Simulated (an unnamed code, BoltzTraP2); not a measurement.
# Carriers in Li3SI (invented, antiperovskite type), part 2 of 4

How do electrons and holes move in Li3SI (invented, antiperovskite type)? Find the band edges, their curvature and the transport coefficients against doping.

unnamed code; DFT LDA, scalar-relativistic, plane waves, PAW.

So far, gap on the ground-state mesh (eV): step 2 (a first look on a coarse mesh) 2.68; step 3 (relaxing cell and atoms, k-mesh 6×6×6, smearing width 0.02 eV) 3.23. The relaxed cell has a = 4.610 Å (conventional setting).

**6. Bands over the whole zone**

A mesh of 12×12×12 points at fixed density shows where the extrema lie and feeds the interpolation.

input.yaml reads:

```yaml
crystal:
  lattice:
    - [4.6098687129, 0.0, 0.0]
    - [0.0, 4.6098687129, 0.0]
    - [0.0, 0.0, 4.6098687129]
  atoms:
    - { symbol: I, position: [0.0, 0.0, 0.0] }
    - { symbol: S, position: [0.5, 0.5, 0.5] }
    - { symbol: Li, position: [0.5, 0.5, 0.0] }
    - { symbol: Li, position: [0.5, 0.0, 0.5] }
    - { symbol: Li, position: [0.0, 0.5, 0.5] }
kpoints:
  mp_grid: { grid: [6, 6, 6] }
  band_path:
    path:
      - [[0.0, 0.0, 0.0], [0.0, 0.5, 0.0], [0.5, 0.5, 0.0], [0.0, 0.0, 0.0], [0.5, 0.5, 0.5], [0.0, 0.5, 0.0]]
      - [[0.5, 0.5, 0.5], [0.5, 0.5, 0.0]]
    npoints: 8
hamiltonian:
  xc: lda
scf:
  occupations: { method: gaussian, width: 0.01 }
  n_extra_bands: 11
output:
  eigenvalues: true
  boltztrap: { nscf_kmesh: [12, 12, 12] }
checkpoint:
  read: start.run
  write: ck
  compress: false
  write_wavefunctions: false
  write_every: 100000
```

Run with:

```bash
dft run input.yaml --threads 4 --pin off --max-ram 9216MiB --backend cpu --events-out ev --progress --plain --runs-dir out
```

Numbers of over 12 decimals in the logs are rounded to 6 here.

Output:

```text
[...]
Crystal: 5 atoms, lattice volume = 97.964 Å³
Basis set: ecut = 420 eV, 1935 PW (Γ)
Bands: 27, of which v1, the nominal top of the filled ones, is band 16 counted from 1 (15 counted from 0)
Symmetry: 48 space group operations
[...]
k-points: 20 of 216
[...]
SCF iter   2: F=-8836.676062 eV  HF=-8836.676062 eV  |F-HF|=1.82e-12  |Δ(HF+E_count)|=   7.42e-9  Δρ=2.18e-7  dr2=1.42e-11  ethr=1.00e-12  ⟨swp⟩=6.2  Hψ=2159  notcnv=0
SCF 1 converged in 2 iterations: F = -8836.676062 eV  dr2 = 1.42e-11
[...]
NSCF: frozen V_eff on 50 k-points
[...]
SCF converged after 2 iterations
Free energy (F): -8836.676062 eV
[...]
Internal energy: -8836.676062 eV  (E = F + TS)
E sigma→0 (E₀):  -8836.676062 eV
Fermi energy:    5.154261 eV
[...]
--- Band table (eV; the first three rows and the last of 20) ---
  k-point 0: bands = [... 12 lower, 1.1232, 3.2790, 3.2790, 3.2790, 7.3604, 8.0960, 8.0960, 11.8381, ... 7 higher]
  k-point 1: bands = [... 12 lower, 1.2498, 2.8852, 3.1299, 3.1299, 7.8528, 8.1238, 8.7079, 10.7894, ... 7 higher]
  k-point 2: bands = [... 12 lower, 1.6064, 2.2672, 2.7183, 2.7183, 8.1851, 8.7492, 10.2760, 10.3562, ... 7 higher]
  k-point 19: bands = [... 12 lower, 1.0630, 2.1504, 2.1504, 2.1504, 10.3179, 10.3179, 10.3179, 10.8093, ... 7 higher]
```

The job ended after 2.5 s (4 threads of Arm Neoverse V2, shared host; peak memory 0.38 GiB).

The electronic bands at the labelled points (eV, zero at the Fermi level of the run; v1 is the highest filled band, c1 the lowest empty one):

```
    point     v4     v3     v2     v1    c1    c2    c3    c4
        Γ  -4.03  -1.88  -1.88  -1.88  2.21  2.94  2.94  6.68
  halfway  -3.75  -2.60  -2.20  -2.20  3.00  3.13  4.28  5.32
        X  -3.13  -3.13  -2.89  -2.89  3.06  4.20  5.41  5.41
  halfway  -3.04  -2.76  -2.26  -2.04  2.46  4.09  4.21  4.29
        M  -2.93  -2.63  -1.61  -1.61  1.61  3.34  3.47  3.47
  halfway  -3.51  -2.99  -2.36  -1.79  2.63  4.21  4.32  4.65
        Γ  -4.03  -1.88  -1.88  -1.88  2.21  2.94  2.94  6.68
  halfway  -3.91  -2.35  -2.28  -2.28  3.40  4.04  4.04  4.53
        R  -4.09  -3.00  -3.00  -3.00  5.16  5.16  5.16  5.66
  halfway  -3.57  -3.06  -2.17  -1.89  2.90  3.45  4.21  5.07
        X  -3.13  -3.13  -2.89  -2.89  3.06  4.20  5.41  5.41
jump to R  -4.09  -3.00  -3.00  -3.00  5.16  5.16  5.16  5.66
  halfway  -3.48  -2.97  -2.24  -2.24  3.31  4.07  4.07  4.14
        M  -2.93  -2.63  -1.61  -1.61  1.61  3.34  3.47  3.47
```

On this path the gap is direct, 3.23 eV, with the valence top at M and the conduction bottom at M.

**7. Curvature at the band edges**

Central differences along 13 directions give the curvature at each extremum. Two step lengths are used, which the caption names.

input.yaml, the sections that differ from step 6:

```yaml
kpoints:
  mp_grid: { grid: [6, 6, 6] }
output:
  eigenvalues: true
  eigenstates:
    kpoints:
      - [0.0, -0.5, -0.5]
      - [0.005869467, -0.5, -0.5]
      - [0.0, -0.494130533, -0.5]
      - [0.0, -0.5, -0.494130533]
      - [0.00415034, -0.49584966, -0.5]
      - [0.00415034, -0.50415034, -0.5]
      - [0.00415034, -0.5, -0.49584966]
      - [0.00415034, -0.5, -0.50415034]
      [... 151 more points cut here ...]
# crystal, hamiltonian, scf, checkpoint: as in step 6
```

Output:

```text
[...]
Crystal: 5 atoms, lattice volume = 97.964 Å³
Basis set: ecut = 420 eV, 1935 PW (Γ)
Bands: 27, of which v1, the nominal top of the filled ones, is band 16 counted from 1 (15 counted from 0)
Symmetry: 48 space group operations
[...]
k-points: 20 of 216
[...]
SCF iter   2: F=-8836.676062 eV  HF=-8836.676062 eV  |F-HF|=1.82e-12  |Δ(HF+E_count)|=   7.42e-9  Δρ=2.18e-7  dr2=1.42e-11  ethr=1.00e-12  ⟨swp⟩=6.2  Hψ=2159  notcnv=0
SCF 1 converged in 2 iterations: F = -8836.676062 eV  dr2 = 1.42e-11
[...]
SCF converged after 2 iterations
Free energy (F): -8836.676062 eV
[...]
Internal energy: -8836.676062 eV  (E = F + TS)
E sigma→0 (E₀):  -8836.676062 eV
Fermi energy:    5.154261 eV
[...]
--- Band table (eV; the first three rows and the last of 20) ---
  k-point 0: bands = [... 12 lower, 1.1232, 3.2790, 3.2790, 3.2790, 7.3604, 8.0960, 8.0960, 11.8381, ... 7 higher]
  k-point 1: bands = [... 12 lower, 1.2498, 2.8852, 3.1299, 3.1299, 7.8528, 8.1238, 8.7079, 10.7894, ... 7 higher]
  k-point 2: bands = [... 12 lower, 1.6064, 2.2672, 2.7183, 2.7183, 8.1851, 8.7492, 10.2760, 10.3562, ... 7 higher]
  k-point 19: bands = [... 12 lower, 1.0630, 2.1504, 2.1504, 2.1504, 10.3179, 10.3179, 10.3179, 10.8093, ... 7 higher]
```

Run time: 3.4 s. Hardware: 4 threads; peak memory 0.46 GiB; 13 s of CPU time.

Numbers from this step:

```yaml
gap: 3.225 eV
least_direct_gap_at_the_extrema: 3.225 eV
```

Principal masses from central differences at 0.008 and 0.03 1/Å; none where several bands meet, where no mass tensor could be fitted or where the gap at the point is too small for a parabola. Band extrema:

```
      band  point  k1    k2    k3  valleys in the zone  degeneracy  E - E_VBM (eV)  direct gap there (eV)  m1 (m_e)  m2 (m_e)  m3 (m_e)  DOS mass of one valley (m_e)  conductivity mass (m_e)  non-parabolicity (1/eV)
conduction      M   0  -0.5  -0.5                    3           1           3.225                  3.225     0.196     0.442     0.442                         0.337                    0.311                        -
conduction      Γ   0     0     0                    1           1           3.819                  4.081     0.312     0.312     0.312                         0.312                    0.312                        -
   valence      M   0  -0.5  -0.5                    3           2               0                  3.225         -         -         -                             -                        -                        -
```

Cartesian directions of the cell. Directional masses, by row:

```
      band  point  branch from the edge  offset from the edge (eV)  m along 100 (m_e)  m along 010 (m_e)  m along 001 (m_e)  m along 110 (m_e)  m along 101 (m_e)  m along 011 (m_e)  m along 111 (m_e)
conduction      M                     1                          0              0.196              0.442              0.442              0.271              0.271              0.442              0.311
conduction      Γ                     1                          0              0.312              0.312              0.312              0.312              0.312              0.312              0.312
   valence      M                     1                          0               0.57              0.839              0.839              0.686              0.686                3.4               1.28
   valence      M                     2                          0               0.57               0.57               0.57               0.57               0.57              0.377              0.425
```

Band alignment, in eV, zero at the valence-band maximum:

```
              energy (eV)
conduction M         3.23
conduction Γ         3.82
   valence M         0.00
   valence M         0.00
```

The refined gap is 3.225 eV, within a few meV of the value on the ground-state mesh. Spin–orbit coupling is left out, and with these heavy atoms it can move the edges and change the masses.

(Continued in part 3 of 4.)

[Launcher and loader lines and one remark on files are left out of these logs.]

[Logs are printed without paths, hosts, clocks, repeated set-up lines and the standing remarks that a program may print on its own settings, such as how far it seeks lower states.]

[Hosts, paths, dates, database ids (printed as entryN), source tags and the programs' standing remarks are cut or masked in the printed files.]
